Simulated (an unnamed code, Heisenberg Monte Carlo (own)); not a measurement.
**1 ML Cr on Mo(110), 2 substrate layers: the spin model worked by hand**

Task: from a short table of exchange couplings for 1 ML Cr on Mo(110), 2 substrate layers, derive the molecular field and what follows from it.

Calculated with the unnamed code; PBE; plane-wave spin-polarised DFT, collinear, PAW, exchange couplings from one run's states; PAW set soft_1.

In doubt: couplings from runs with rigid moments are approximate, which bears on exchange couplings and what follows from them.

### 1. Set-up

The cell holds 6 atoms: 4 Mo and 2 Cr. Its edges and angles: a = 5.450 Å, b = 3.147 Å, c = 18.348 Å, α = 90.0°, β = 90.0°, γ = 54.7°. pseudomorphic film on a typed substrate lattice, hard-sphere layer spacings, unrelaxed, 14 A of vacuum. Vacuum lies along c.

### 2. The couplings

Input file input.yaml:

```yaml
crystal:
  lattice:
    - [3.14683, -4.45029, 0.0]
    - [3.14683, 0.0, 0.0]
    - [0.0, 0.0, 18.348301]
  atoms:
    - { symbol: Mo, position: [0.0, 0.0, 0.381507] }
    - { symbol: Mo, position: [0.5, 0.0, 0.381507] }
    - { symbol: Mo, position: [0.0, 0.5, 0.502779] }
    - { symbol: Mo, position: [0.5, 0.5, 0.502779] }
    - { symbol: Cr, position: [0.0, 0.0, 0.618493], spin: 2.7 }
    - { symbol: Cr, position: [0.5, 0.0, 0.618493], spin: -2.7 }
magnetization:
  spin_polarized: true
kpoints:
  mp_grid: { grid: [7, 14, 1] }
  band_path:
    path:
      - [0.0, 0.0, 0.0]
      - [0.5, 0.5, 0.0]
      - [0.0, 0.5, 0.0]
      - [-0.5, 0.0, 0.0]
      - [0.0, 0.0, 0.0]
    npoints: 11
hamiltonian:
  xc: pbe
  pseudopotentials: { kind: paw, paw: { folder: soft_1 } }
scf:
  occupations: { method: fermi_dirac, width: 0.15 }
  lower_state_search: "off"
output:
  write_bands: true
  eigenstates:
    nscf_kmesh: { grid: [11, 22, 1] }
    top_band: c63
    exchange_couplings: { magnetic: [{ species: Cr }] }
checkpoint:
  read: ground.run
```

Command:

```
dft run input.yaml --threads 4 --pin off --max-ram 8192MiB --backend cpu --events-out ev --progress --plain --runs-dir out
```

Numbers of over 12 decimals in the logs are rounded to 6 here.

What it wrote:

```text
[...]
k-point 0 ↑: bands = [... 38 lower, 3.1001, 3.7074, 3.8239, 4.0315, 4.8953, 4.9827, 5.1136, 5.4162, ... 10 higher]
  k-point 1 ↑: bands = [... 38 lower, 3.1031, 3.5030, 3.7942, 4.0912, 4.7080, 4.8560, 5.0626, 5.3562, ... 10 higher]
  k-point 2 ↑: bands = [... 38 lower, 3.1850, 3.3515, 3.7151, 4.0566, 4.2843, 4.8321, 4.9120, 5.1649, ... 10 higher]
  k-point 31 ↓: bands = [... 38 lower, 3.1789, 3.2949, 3.3878, 3.4063, 3.7653, 3.8062, 3.9355, 4.4342, ... 10 higher]
[key lines of the parts left out:]
SCF converged after 3 iterations
Magnetization: 0.0000 μB (42.0000 up, 42.0000 down)
Free energy (F): -26574.580619 eV
Fermi energy:    4.023556 eV
```

The job ended after 15 min (4 threads of Arm Neoverse V2, shared host; peak memory 3.3 GiB; 61 min of CPU time).

This run about the antiferromagnetic state, at constrained moments, gave the couplings below. The convention is E = −Σ J_ij e_i·e_j over ordered pairs of unit vectors, so every pair counts twice and J > 0 favours parallel moments. The Cr atoms that carry the moments see the same couplings, so one of them stands for all; s is +1 for neighbours whose moment is parallel in this state and −1 for opposed ones.

```csv
distance (Å),neighbours z,s,J (meV)
2.73,4,-1,-43.2
3.15,2,+1,-6.45
4.45,2,+1,-9.81
5.22,4,-1,-1.4
```

Shells beyond 5.22 Å are left out: from this cut on the running sum stays, over the next shells, within 2.5 % of the sum out to 8.2 Å, so closeness to the program's value is partly built in; the exercise shows the formula.

### 3. The molecular field

Replace the neighbours of one spin by their thermal mean, ⟨e_j⟩ = s_j m ẑ. Since each pair enters the energy twice, the spin feels E = −h e_z with h = 2 J₀ m and J₀ = Σ z s J. A classical unit vector in this field has m = L(h/k_BT), and the Langevin function starts as L(x) ≈ x/3. A solution with m ≠ 0 first appears where 2 J₀/(3 k_BT) = 1.

| distance (Å) | z × s × J | term (meV) | running J₀ (meV) | 2 J₀/3k_B (K) |
| --- | --- | --- | --- | --- |
| 2.73 | 4 × (-1) × (-43.2) | 173 | 173 | 1337 |
| 3.15 | 2 × (+1) × (-6.45) | -12.9 | 160 | 1237 |
| 4.45 | 2 × (+1) × (-9.81) | -19.6 | 140 | 1085 |
| 5.22 | 4 × (-1) × (-1.4) | 5.6 | 146 | 1129 |

With k_B = 0.08617 meV/K: T = 2 × 145.9 / (3 × 0.08617) = 1129 K. The program, summing all shells, gives 1138 K.

### 4. A check against total energies

The energy of a collinear order is −Σ z s J a spin, with the signs s of that order. Summed by program over every pair out to 8.2 Å, against the free energies of self-consistent runs at a smearing of 0.15 eV (meV a magnetic atom, above «antiferro q=(1/2,1/2,0) +−»; q in fractions of the reciprocal vectors of the smallest cell):

| typed order | from the couplings | self-consistent | largest moment (μB) |
| --- | --- | --- | --- |
| antiferro q=(0,1/2,0) +− | 113 | 156 | 2.61 |
| ferro + | 360 | 334 | 1.36 |

### 5. Results

| Item | Value |
| --- | --- |
| J₀ from the table | 146 meV |
| mean-field temperature by hand | 1129 K |
| mean-field temperature of the program | 1138 K |

The table gives J₀ = 146 meV and a mean-field temperature of 1129 K, 0.82 % from the program's value. Summed by distance, the neighbours at 2.73 Å support the order most, with 173 meV. The negative terms, 2 of 4, work against the order and lower J₀ by 32.5 meV together. The couplings miss the energies of the other orders by up to 28 %; leaving out the last 1 Å of pairs moves the sums by up to 1.93 meV.

**Limits.** Isotropic couplings in fewer than three dimensions give no order above 0 K, so the mean-field number is a scale of the couplings and no transition. Couplings at another state differ pair by pair by 29 % of their summed size (both at rigid moments); this tests the other formula, not the couplings tabled. In sibling runs with other settings (the kind of rotation; 1 of 1 at rigid moments) this order has 1312 K in mean field. This exercise is set only for crystals whose listed pairs give the program's mean-field value within 4 %, so that agreement is no test of the method. Temperatures are for classical spins of fixed length. The program's own search for lower states was off in the run that this rests on.

[Logs and program files are shortened in this print: banners, set-up blocks, solver, clock and traceback lines can be left out without a mark of their own.]

[Logs are printed without paths, hosts, clocks, repeated set-up lines and the standing remarks that a program may print on its own settings, such as how far it seeks lower states.]

[Hosts, paths, dates, database ids (printed as entryN), source tags and the programs' standing remarks are cut or masked in the printed files.]

[Where a cell is said to come from a database of computed structures, the database is the Materials Project.]
